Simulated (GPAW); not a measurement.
# Zr2NS2 MXene monolayer: work function by functional and basis

How far do functional and basis move the work function of Zr2NS2 MXene monolayer?

Calculated with GPAW 26.7.0; GPAW, PAW setups; layer in a repeated cell with vacuum, relaxation of atoms and in-plane cell, in the first sound run; inputs show where later runs differ.

## 1. Starting point

The cell holds 5 atoms: 2 S, 2 Zr and 1 N. Its edges and angles: a = 3.217 Å, b = 3.217 Å, c = 22.248 Å, α = 90.0°, β = 90.0°, γ = 120.0°. Vacuum lies along c.

## 2. Relaxation

The atoms are relaxed first, since the surface dipole, and with it the work function, follows the positions of the outer layers.

The input, run.py:

```python
import json
import numpy as np
from ase import Atoms
from ase.filters import FrechetCellFilter
from ase.optimize import BFGS
from gpaw import GPAW, PW

slab = Atoms(
    ['S', 'Zr', 'N', 'Zr', 'S'],
    positions=[
        [-0.00000, 1.85762, 8.00000],
        [1.60875, 0.92881, 9.85468],
        [0.00000, 0.00000, 11.12422],
        [-0.00000, 1.85762, 12.39376],
        [1.60875, 0.92881, 14.24845]],
    cell=[[3.2175, 0.0, 0.0], [-1.60875, 2.78644, 0.0], [0.0, 0.0, 22.2484]],
    pbc=[True, True, True])

slab.calc = GPAW(mode=PW(600), xc='PBE', kpts={'size': (12, 12, 1), 'gamma': True},
                 occupations={'name': 'fermi-dirac', 'width': 0.05}, nbands='160%',
                 convergence={'density': 1e-05}, maxiter=200,
                 symmetry={'tolerance': 1e-3}, txt='slab.txt')
result = {}
# The in-plane cell is free; stress needs a cell that repeats along all three vectors
path = []
opt = BFGS(FrechetCellFilter(slab, mask=[1, 1, 0, 0, 0, 1]), maxstep=0.2)
opt.attach(lambda: path.append((slab.get_potential_energy(), slab.positions.tolist(), slab.get_forces().tolist())))
result['relaxed'] = bool(opt.run(fmax=0.02, steps=45))
result['path'] = path
result['cell'] = slab.cell.tolist()
print('in-plane lattice', slab.cell.cellpar().round(4)[[0, 1, 5]])
energy = slab.get_potential_energy()
fermi = slab.calc.get_fermi_level()
v = slab.calc.get_electrostatic_potential().mean((0, 1)) - fermi
n = slab.calc.get_pseudo_density().mean((0, 1))
L = slab.cell[2, 2]
z = np.arange(len(v)) * L / len(v)
low, high = slab.positions[:, 2].min(), slab.positions[:, 2].max()
below, above = np.interp([low - 5.8, high + 5.8], z, v)
slopes = [np.interp(x, z, np.gradient(v, z)) for x in (low - 5.8, high + 5.8)]
eps = np.array([[slab.calc.get_eigenvalues(k, s) for k in range(len(slab.calc.get_ibz_k_points()))]
                for s in range(slab.calc.get_number_of_spins())]) - fermi
top, bottom = eps[eps < 0].max(), eps[eps > 0].min()
dipole = slab.get_dipole_moment()[2]
print(f'energy {energy:.4f} eV, Fermi level {fermi:.4f} eV, dipole {dipole:.5f} e A')
print(f'potential 5.8 A off the faces, from the Fermi level: lower {below:.4f} eV, upper {above:.4f} eV')
print(f'slope of the potential there: lower {slopes[0]:.5f}, upper {slopes[1]:.5f} eV/A')
print(f'nearest levels on the mesh: {top:.4f} and {bottom:.4f} eV')
print('magnetic moment', round(slab.get_magnetic_moment(), 3))
result.update(energy=energy, fermi=fermi, dipole=dipole, below=below, above=above, slopes=slopes, edges=[top, bottom],
              z=z.tolist(), v=v.tolist(), n=n.tolist(), positions=slab.positions.tolist(),
              forces=slab.get_forces(apply_constraint=False).tolist(), moments=slab.get_magnetic_moments().tolist())
json.dump(result, open('result.json', 'w'))
```

Command:

```sh
OMP_NUM_THREADS=1 OPENBLAS_NUM_THREADS=1 python run.py
```

The log of the run:

```text
Step          Energy          fmax
BFGS:    0      -38.074750        2.217608
BFGS:    1      -38.325815        1.543771
BFGS:    2      -38.653616        2.294323
BFGS:    3      -38.780801        1.020133
BFGS:    4      -38.856911        0.819195
BFGS:    5      -39.085459        0.576154
BFGS:    6      -39.109354        0.442790
BFGS:    7      -39.126434        0.243472
BFGS:    8      -39.136968        0.229520
BFGS:    9      -39.139829        0.130127
BFGS:   10      -39.138201        0.028352
BFGS:   11      -39.137342        0.004108
in-plane lattice [  3.4145   3.4145 120.    ]
energy -39.1296 eV, Fermi level -0.3802 eV, dipole 0.00072 e A
potential 5.8 A off the faces, from the Fermi level: lower 5.7701 eV, upper 5.7673 eV
slope of the potential there: lower 0.00038, upper 0.00076 eV/A
nearest levels on the mesh: -0.0214 and 0.0160 eV
magnetic moment 0.0
```

The job ended after 9.9 min (1 thread of Intel Xeon Platinum 8488C (Sapphire Rapids), shared host; peak memory 0.68 GiB).

This step gave:

* dipole along the normal: 7.21e-4 e·Å
* levels nearest the Fermi level on the mesh: -0.02138, 0.01601 eV from the Fermi level

The electrostatic potential energy of an electron (without an applied field's), less the Fermi level, planar mean oscillates, so the rows of the table below give means over windows of 1.77 Å about each position, cut where the curve ends. Its maxima inside the range that stand out by 2 % of the span (Å: eV): 8.9: -5.30, 10.7: -6.32, 11.6: -6.32, 13.3: -5.31. Its minima: 8.3: -15.5, 9.8: -20.2, 11.1: -11.2, 12.4: -20.2, 13.9: -15.5.

The electrostatic potential energy of an electron (without an applied field's), less the Fermi level, planar mean by z; means over each step:

z (Å), electrostatic potential energy of an electron (without an applied field's), less the Fermi level, planar mean (eV) and a bar from the least value:
```
     0.89        5.8 ##############################
     2.66        5.8 ##############################
     4.43        5.8 ##############################
     6.20        5.6 ##############################
     7.97       -5.5 ############
     9.74      -12.6 
    11.51      -10.5 ###
    13.28      -11.8 #
    15.05        1.7 #######################
    16.82        5.7 ##############################
    18.59        5.8 ##############################
    20.36        5.8 ##############################
    22.13        5.8 ##############################
```

The pseudo valence density, planar mean oscillates, so the rows of the table below give means over windows of 0.5 Å about each position, cut where the curve ends. Its maxima inside the range that stand out by 2 % of the span (Å: e/Å³): 8.65: 0.444, 9.89: 1.05, 11.12: 0.601, 12.36: 1.05, 13.60: 0.444. Its minima: 9.01: 0.411, 10.59: 0.472, 11.65: 0.472, 13.24: 0.411.

Table of pseudo valence density, planar mean by z; means over each step:

| z (Å) | pseudo valence density, planar mean (e/Å³) |
| --- | --- |
| 5.0 | 8.6e-5 |
| 5.5 | 4.3e-4 |
| 6.0 | 0.00217 |
| 6.5 | 0.0109 |
| 7.0 | 0.0528 |
| 7.5 | 0.203 |
| 8.0 | 0.355 |
| 8.5 | 0.415 |
| 9.0 | 0.435 |
| 9.5 | 0.740 |
| 10.0 | 0.903 |
| 10.5 | 0.517 |
| 11.0 | 0.577 |
| 11.5 | 0.526 |
| 12.0 | 0.675 |
| 12.5 | 0.941 |
| 13.0 | 0.521 |
| 13.5 | 0.429 |
| 14.0 | 0.379 |
| 14.5 | 0.299 |
| 15.0 | 0.112 |
| 15.5 | 0.0247 |
| 16.0 | 0.00480 |
| 16.5 | 9.2e-4 |
| 17.0 | 1.9e-4 |
| 17.5 | 3.9e-5 |

The relaxation lowered the energy of the cell by 1.07 eV (energies extrapolated to zero smearing; the optimiser's log prints free energies). The largest force left on a free atom is 0.0041 eV/Å.

## 3. Plane waves, PBE

With the geometry fixed, the planar mean of the potential gives the vacuum level on each side.

This step: GPAW, PAW setups; slab in vacuum (GPAW 26.7.0).

The cell differs from the one that the last finished run ended in (c 22.248 → 21.743 Å).

run.py: that of step 2 with these lines changed.

```diff
@@ -3,4 +3,2 @@
 from ase import Atoms
-from ase.filters import FrechetCellFilter
-from ase.optimize import BFGS
 from gpaw import GPAW, PW
@@ -10,23 +8,16 @@
     positions=[
-        [-0.00000, 1.85762, 8.00000],
-        [1.60875, 0.92881, 9.85468],
-        [0.00000, 0.00000, 11.12422],
-        [-0.00000, 1.85762, 12.39376],
-        [1.60875, 0.92881, 14.24845]],
-    cell=[[3.2175, 0.0, 0.0], [-1.60875, 2.78644, 0.0], [0.0, 0.0, 22.2484]],
-    pbc=[True, True, True])
+        [-0.00000, 1.97138, 8.00000],
+        [1.70727, 0.98569, 9.57806],
+        [-0.00000, 0.00000, 10.87164],
+        [0.00000, 1.97138, 12.16521],
+        [1.70727, 0.98569, 13.74328]],
+    cell=[[3.41454, -0.0, 0.0], [-1.70727, 2.95708, 0.0], [0.0, 0.0, 21.7433]],
+    pbc=[True, True, False])
 
-slab.calc = GPAW(mode=PW(600), xc='PBE', kpts={'size': (12, 12, 1), 'gamma': True},
+slab.calc = GPAW(mode=PW(500), xc='PBE', kpts={'size': (12, 12, 1), 'gamma': True},
                  occupations={'name': 'fermi-dirac', 'width': 0.05}, nbands='160%',
                  convergence={'density': 1e-05}, maxiter=200,
+                 poissonsolver={'dipolelayer': 'xy'},
                  symmetry={'tolerance': 1e-3}, txt='slab.txt')
 result = {}
-# The in-plane cell is free; stress needs a cell that repeats along all three vectors
-path = []
-opt = BFGS(FrechetCellFilter(slab, mask=[1, 1, 0, 0, 0, 1]), maxstep=0.2)
-opt.attach(lambda: path.append((slab.get_potential_energy(), slab.positions.tolist(), slab.get_forces().tolist())))
-result['relaxed'] = bool(opt.run(fmax=0.02, steps=45))
-result['path'] = path
-result['cell'] = slab.cell.tolist()
-print('in-plane lattice', slab.cell.cellpar().round(4)[[0, 1, 5]])
 energy = slab.get_potential_energy()
```

The log of the run:

```text
energy -38.6808 eV, Fermi level -0.2547 eV, dipole -0.00039 e A
potential 5.8 A off the faces, from the Fermi level: lower 5.7671 eV, upper 5.7742 eV
slope of the potential there: lower -0.00034, upper 0.00034 eV/A
nearest levels on the mesh: -0.0238 and 0.0170 eV
magnetic moment 0.0
```

Wall time 56 s (1 thread); peak memory 0.27 GiB.

Numbers from this step:

| Quantity | Value |
| --- | --- |
| dipole along the normal | -3.88e-4 e·Å |
| levels nearest the Fermi level on the mesh | -0.02381, 0.01697 eV from the Fermi level |
| upper work function | 5.774 eV |
| lower work function | 5.767 eV |

The electrostatic potential energy of an electron (without an applied field's), less the Fermi level, planar mean oscillates, so the rows of the table below give means over windows of 1.72 Å about each position, cut where the curve ends. Its maxima inside the range that stand out by 2 % of the span (Å: eV): 8.7: -5.32, 10.4: -6.34, 11.3: -6.34, 13.0: -5.32. Its minima: 8.0: -15.4, 9.6: -20.3, 10.9: -11.3, 12.1: -20.2, 13.8: -15.4.

Table of electrostatic potential energy of an electron (without an applied field's), less the Fermi level, planar mean by z; means over each step:

| z (Å) | electrostatic potential energy of an electron (without an applied field's), less the Fermi level, planar mean (eV) |
| --- | --- |
| 0.86 | 5.77 |
| 2.58 | 5.77 |
| 4.30 | 5.77 |
| 6.02 | 5.54 |
| 7.74 | -5.86 |
| 9.46 | -12.8 |
| 11.18 | -9.84 |
| 12.90 | -12.0 |
| 14.62 | -0.149 |
| 16.34 | 5.74 |
| 18.06 | 5.77 |
| 19.78 | 5.77 |
| 21.50 | 5.77 |

The pseudo valence density, planar mean oscillates, so the rows of the table below give means over windows of 1 Å about each position, cut where the curve ends. Its maxima inside the range that stand out by 2 % of the span (Å: e/Å³): 8.3: 0.445, 9.6: 1.06, 10.9: 0.598, 12.1: 1.06, 13.4: 0.445. Its minima: 8.7: 0.412, 10.3: 0.471, 11.4: 0.471, 13.0: 0.412.

Table of pseudo valence density, planar mean by z; means over each step:

z (Å), pseudo valence density, planar mean (e/Å³) and a bar:
```
        4       0.00 
        5       0.00 
        6       0.01 
        7       0.13 #####
        8       0.38 ##############
        9       0.59 ######################
       10       0.71 ##########################
       11       0.55 ####################
       12       0.81 ##############################
       13       0.47 #################
       14       0.34 #############
       15       0.07 ##
       16       0.00 
       17       0.00 
       18       0.00
```

The potential is flat to 3.4e-4 eV/Å where it is read, so the vacuum is wide enough.

## 4. Self-consistent run: xc = "vdW-DF2"

The same geometry under vdW-DF2, to see how far the functional moves the levels against the vacuum (the van der Waals functionals take revPBE setups).

run.py: that of step 3 with these lines changed.

```diff
@@ -16,3 +16,3 @@
 
-slab.calc = GPAW(mode=PW(500), xc='PBE', kpts={'size': (12, 12, 1), 'gamma': True},
+slab.calc = GPAW(mode=PW(500), xc='vdW-DF2', kpts={'size': (12, 12, 1), 'gamma': True},
                  occupations={'name': 'fermi-dirac', 'width': 0.05}, nbands='160%',
```

The log of the run:

```text
energy -258.6229 eV, Fermi level -0.4181 eV, dipole -0.00039 e A
potential 5.8 A off the faces, from the Fermi level: lower 6.0986 eV, upper 6.1057 eV
slope of the potential there: lower -0.00036, upper 0.00036 eV/A
nearest levels on the mesh: -0.0074 and 0.0120 eV
magnetic moment 0.0
```

It took 72 s on 1 thread; peak memory 0.48 GiB.

This step gave:

```yaml
levels_nearest_the_fermi_level_on_the_mesh: -0.007418, 0.01200 eV from the Fermi level
upper_work_function: 6.106 eV
lower_work_function: 6.099 eV
```

The electrostatic potential energy of an electron (without an applied field's), less the Fermi level, planar mean oscillates, so the rows of the table below give means over windows of 1.72 Å about each position, cut where the curve ends. Its maxima inside the range that stand out by 2 % of the span (Å: eV): 8.7: -5.48, 10.4: -6.54, 11.3: -6.54, 13.0: -5.47. Its minima: 8.0: -15.4, 9.6: -20.6, 10.9: -11.4, 12.1: -20.6, 13.8: -15.4.

The electrostatic potential energy of an electron (without an applied field's), less the Fermi level, planar mean by z; means over each step:

| z (Å) | electrostatic potential energy of an electron (without an applied field's), less the Fermi level, planar mean (eV) |
| --- | --- |
| 0.86 | 6.10 |
| 2.58 | 6.10 |
| 4.30 | 6.10 |
| 6.02 | 5.84 |
| 7.74 | -5.80 |
| 9.46 | -13.0 |
| 11.18 | -10.1 |
| 12.90 | -12.2 |
| 14.62 | 0.0243 |
| 16.34 | 6.07 |
| 18.06 | 6.11 |
| 19.78 | 6.11 |
| 21.50 | 6.11 |

The pseudo valence density, planar mean oscillates, so the rows of the table below give means over windows of 1 Å about each position, cut where the curve ends. Its maxima inside the range that stand out by 2 % of the span (Å: e/Å³): 8.3: 0.447, 9.6: 1.06, 10.9: 0.604, 12.1: 1.06, 13.4: 0.447. Its minima: 8.7: 0.411, 10.3: 0.470, 11.4: 0.470, 13.0: 0.411.

Pseudo valence density, planar mean against z; means over each step:

| z (Å) | pseudo valence density, planar mean (e/Å³) |
| --- | --- |
| 4 | 1.5e-5 |
| 5 | 3.3e-4 |
| 6 | 0.00711 |
| 7 | 0.130 |
| 8 | 0.386 |
| 9 | 0.588 |
| 10 | 0.706 |
| 11 | 0.554 |
| 12 | 0.809 |
| 13 | 0.470 |
| 14 | 0.341 |
| 15 | 0.0665 |
| 16 | 0.00329 |
| 17 | 1.4e-4 |
| 18 | 7.6e-6 |

Force by atom:

| atom | x (eV/Å) | y (eV/Å) | z (eV/Å) | size |
| --- | --- | --- | --- | --- |
| S1 | 0.000 | 0.000 | -0.510 | 0.510 |
| Zr2 | 0.000 | 0.000 | -0.322 | 0.322 |
| N3 | 0.000 | 0.000 | 0.000 | 0.000 |
| Zr4 | 0.000 | 0.000 | 0.322 | 0.322 |
| S5 | 0.000 | 0.000 | 0.510 | 0.510 |

The upper face's work function is 6.106 eV, against 5.774 eV in the first plane-wave PBE run at this geometry.

## 5. OptPBE vdW: xc = "optPBE-vdW"

The same geometry under optPBE-vdW, to see how far the functional moves the levels against the vacuum (the van der Waals functionals take revPBE setups).

run.py: that of step 4 with these lines changed.

```diff
@@ -16,3 +16,3 @@
 
-slab.calc = GPAW(mode=PW(500), xc='vdW-DF2', kpts={'size': (12, 12, 1), 'gamma': True},
+slab.calc = GPAW(mode=PW(500), xc='optPBE-vdW', kpts={'size': (12, 12, 1), 'gamma': True},
                  occupations={'name': 'fermi-dirac', 'width': 0.05}, nbands='160%',
```

The log of the run:

```text
energy -78.1380 eV, Fermi level -0.3841 eV, dipole -0.00039 e A
potential 5.8 A off the faces, from the Fermi level: lower 5.9718 eV, upper 5.9789 eV
slope of the potential there: lower -0.00035, upper 0.00034 eV/A
nearest levels on the mesh: -0.0175 and 0.0153 eV
magnetic moment 0.0
```

Wall time 68 s (1 thread); peak memory 0.47 GiB.

Numbers from this step:

- levels nearest the Fermi level on the mesh: -0.01750, 0.01530 eV from the Fermi level
- upper work function: 5.979 eV
- lower work function: 5.972 eV

The upper face's work function is 5.979 eV, against 5.774 eV in the first plane-wave PBE run at this geometry.

## 6. Self-consistent run: xc = "revPBE"

The same geometry under revPBE, to see how far the functional moves the levels against the vacuum.

run.py: that of step 5 with these lines changed.

```diff
@@ -16,3 +16,3 @@
 
-slab.calc = GPAW(mode=PW(500), xc='optPBE-vdW', kpts={'size': (12, 12, 1), 'gamma': True},
+slab.calc = GPAW(mode=PW(500), xc='revPBE', kpts={'size': (12, 12, 1), 'gamma': True},
                  occupations={'name': 'fermi-dirac', 'width': 0.05}, nbands='160%',
```

The log of the run:

```text
energy -37.0385 eV, Fermi level -0.1683 eV, dipole -0.00039 e A
potential 5.8 A off the faces, from the Fermi level: lower 5.6733 eV, upper 5.6804 eV
slope of the potential there: lower -0.00034, upper 0.00033 eV/A
nearest levels on the mesh: -0.0215 and 0.0159 eV
magnetic moment 0.0
```

It took 54 s on 1 thread; peak memory 0.28 GiB.

This step gave:

- levels nearest the Fermi level on the mesh: -0.02153, 0.01591 eV from the Fermi level
- upper work function: 5.680 eV
- lower work function: 5.673 eV

The upper face's work function is 5.680 eV, against 5.774 eV in the first plane-wave PBE run at this geometry.

## 7. Self-consistent run: xc = "LDA"

The same geometry under LDA, to see how far the functional moves the levels against the vacuum.

run.py: that of step 6 with these lines changed.

```diff
@@ -16,3 +16,3 @@
 
-slab.calc = GPAW(mode=PW(500), xc='revPBE', kpts={'size': (12, 12, 1), 'gamma': True},
+slab.calc = GPAW(mode=PW(500), xc='LDA', kpts={'size': (12, 12, 1), 'gamma': True},
                  occupations={'name': 'fermi-dirac', 'width': 0.05}, nbands='160%',
```

The log of the run:

```text
energy -42.6051 eV, Fermi level -0.5114 eV, dipole -0.00039 e A
potential 5.8 A off the faces, from the Fermi level: lower 6.0087 eV, upper 6.0158 eV
slope of the potential there: lower -0.00035, upper 0.00035 eV/A
nearest levels on the mesh: -0.0338 and 0.0213 eV
magnetic moment 0.0
```

Wall time 56 s (1 thread); peak memory 0.28 GiB.

Numbers from this step:

```yaml
levels_nearest_the_fermi_level_on_the_mesh: -0.03378, 0.02130 eV from the Fermi level
upper_work_function: 6.016 eV
lower_work_function: 6.009 eV
```

The electrostatic potential energy of an electron (without an applied field's), less the Fermi level, planar mean oscillates, so the rows of the table below give means over windows of 1.72 Å about each position, cut where the curve ends. Its maxima inside the range that stand out by 2 % of the span (Å: eV): 8.7: -5.04, 10.4: -6.01, 11.3: -6.01, 13.0: -5.03. Its minima: 8.0: -15.2, 9.6: -19.9, 10.9: -10.9, 12.1: -19.9, 13.8: -15.2.

Table of electrostatic potential energy of an electron (without an applied field's), less the Fermi level, planar mean by z; means over each step:

| z (Å) | electrostatic potential energy of an electron (without an applied field's), less the Fermi level, planar mean (eV) |
| --- | --- |
| 0.86 | 6.01 |
| 2.58 | 6.01 |
| 4.30 | 6.01 |
| 6.02 | 5.78 |
| 7.74 | -5.63 |
| 9.46 | -12.4 |
| 11.18 | -9.51 |
| 12.90 | -11.7 |
| 14.62 | 0.0730 |
| 16.34 | 5.98 |
| 18.06 | 6.02 |
| 19.78 | 6.02 |
| 21.50 | 6.02 |

The upper face's work function is 6.016 eV, against 5.774 eV in the first plane-wave PBE run at this geometry.

## 8. Self-consistent run: xc = "RPBE"

The same geometry under RPBE, to see how far the functional moves the levels against the vacuum.

run.py: that of step 7 with these lines changed.

```diff
@@ -16,3 +16,3 @@
 
-slab.calc = GPAW(mode=PW(500), xc='LDA', kpts={'size': (12, 12, 1), 'gamma': True},
+slab.calc = GPAW(mode=PW(500), xc='RPBE', kpts={'size': (12, 12, 1), 'gamma': True},
                  occupations={'name': 'fermi-dirac', 'width': 0.05}, nbands='160%',
```

The log of the run:

```text
energy -36.7446 eV, Fermi level -0.1586 eV, dipole -0.00039 e A
potential 5.8 A off the faces, from the Fermi level: lower 5.6741 eV, upper 5.6812 eV
slope of the potential there: lower -0.00034, upper 0.00033 eV/A
nearest levels on the mesh: -0.0209 and 0.0158 eV
magnetic moment 0.0
```

Elapsed: 55 s, on 1 thread; peak memory 0.27 GiB.

This step gave:

* levels nearest the Fermi level on the mesh: -0.02086, 0.01576 eV from the Fermi level
* upper work function: 5.681 eV
* lower work function: 5.674 eV

The electrostatic potential energy of an electron (without an applied field's), less the Fermi level, planar mean oscillates, so the rows of the table below give means over windows of 1.72 Å about each position, cut where the curve ends. Its maxima inside the range that stand out by 2 % of the span (Å: eV): 8.7: -5.42, 10.4: -6.45, 11.3: -6.45, 13.0: -5.41. Its minima: 8.0: -15.5, 9.6: -20.4, 10.9: -11.4, 12.1: -20.4, 13.8: -15.5.

The electrostatic potential energy of an electron (without an applied field's), less the Fermi level, planar mean by z; means over each step:

| z (Å) | electrostatic potential energy of an electron (without an applied field's), less the Fermi level, planar mean (eV) |
| --- | --- |
| 0.86 | 5.67 |
| 2.58 | 5.67 |
| 4.30 | 5.67 |
| 6.02 | 5.45 |
| 7.74 | -5.95 |
| 9.46 | -12.9 |
| 11.18 | -9.96 |
| 12.90 | -12.1 |
| 14.62 | -0.240 |
| 16.34 | 5.65 |
| 18.06 | 5.68 |
| 19.78 | 5.68 |
| 21.50 | 5.68 |

The upper face's work function is 5.681 eV, against 5.774 eV in the first plane-wave PBE run at this geometry.

(Part 1 of 2 ends here.)

[Logs are printed without paths, hosts, clocks, repeated set-up lines and the standing remarks that a program may print on its own settings, such as how far it seeks lower states.]

[Hosts, paths, dates, database ids (printed as entryN), source tags and the programs' standing remarks are cut or masked in the printed files.]
